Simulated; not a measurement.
Computed results, one entry a study.

## Simulated STM of Fe monolayer on Cu(100), started antiferromagnetic

The cell holds 10 atoms: 8 Cu and 2 Fe. Cell: a = 3.610 Å, b = 3.610 Å, c = 24.220 Å, α = 90.0°, β = 90.0°, γ = 90.0°. Vacuum lies along c.

```yaml
method: plane-wave DFT, PBE, built-in PAW; Tersoff-Hamann images (and 3 further levels or steps)
program: unnamed code
settings_of_one_run: cutoff 420 eV, 16×16×1 k-mesh, Fermi-Dirac occupations, smearing width 0.05 eV, collinear spin, surface Fe monolayer on Cu(100), started antiferromagnetic, biases (-0.05, -0.4, -1.2, 0.05, 0.4, 1.2) V, heights (3, 4.5) Å, starting moments 0 0 0 0 0 0 0 0 3 -3 μB
cost: 6 runs, 25 min in all on 4 threads of Arm Neoverse V1, shared host (the runs of this entry)
notes: In doubt: warnings of the run leave room for a lower electronic state, so energies may not be the lowest and differences between runs may mislead. The run is spin-polarised, with a total moment of 0.00 μB a cell (absolute 6.03). The program’s warnings: other magnetic order, published levels not confirmed and xc potential rough in thin density. Windows of 0.1 eV or less hold few states of the mesh, so their images are sensitive to sampling. The in-plane cell was held at the value typed in, not relaxed. The program flags that a lower electronic or magnetic state may exist in some of these runs, so differences between them are in doubt.
work_function: 4.64 eV
filled_states_sample_bias_minus_0p05_v_setpoint_the_mean_density_at_3_a: corrugation 0.13 Å, highest over Cu
filled_states_sample_bias_minus_0p05_v_setpoint_the_mean_density_at_4p5_a: corrugation 0.047 Å, highest over Cu
filled_states_sample_bias_minus_0p4_v_setpoint_the_mean_density_at_3_a: corrugation 0.013 Å, highest over Cu
filled_states_sample_bias_minus_0p4_v_setpoint_the_mean_density_at_4p5_a: corrugation 0.0053 Å, too flat to name a site
filled_states_sample_bias_minus_1p2_v_setpoint_the_mean_density_at_3_a: corrugation 0.036 Å, highest over Fe
filled_states_sample_bias_minus_1p2_v_setpoint_the_mean_density_at_4p5_a: corrugation 0.0063 Å, too flat to name a site
empty_states_sample_bias_plus_0p05_v_setpoint_the_mean_density_at_3_a: corrugation 0.13 Å, highest over Cu
empty_states_sample_bias_plus_0p05_v_setpoint_the_mean_density_at_4p5_a: corrugation 0.054 Å, highest over Cu
empty_states_sample_bias_plus_0p4_v_setpoint_the_mean_density_at_3_a: corrugation 0.056 Å, highest over Cu
empty_states_sample_bias_plus_0p4_v_setpoint_the_mean_density_at_4p5_a: corrugation 0.028 Å, highest over Cu
empty_states_sample_bias_plus_1p2_v_setpoint_the_mean_density_at_3_a: corrugation 0.058 Å, highest over Fe
empty_states_sample_bias_plus_1p2_v_setpoint_the_mean_density_at_4p5_a: corrugation 0.0065 Å, too flat to name a site
```

The bright spots lie over Cu or, by bias and height, over Fe in the filled states and over Cu or, by bias and height, over Fe in the empty states, with corrugations from 0.0053 to 0.13 Å. Between 3 and 5 Å the density falls as exp(−2κz) with κ from 1.03 to 1.33 Å⁻¹, so the current drops by a factor of 7.8 to 14 per ångström.

[Logs are printed without paths, hosts, clocks, repeated set-up lines and the standing remarks that a program may print on its own settings, such as how far it seeks lower states.]

[Hosts, paths, dates, database ids (printed as entryN), source tags and the programs' standing remarks are cut or masked in the printed files.]
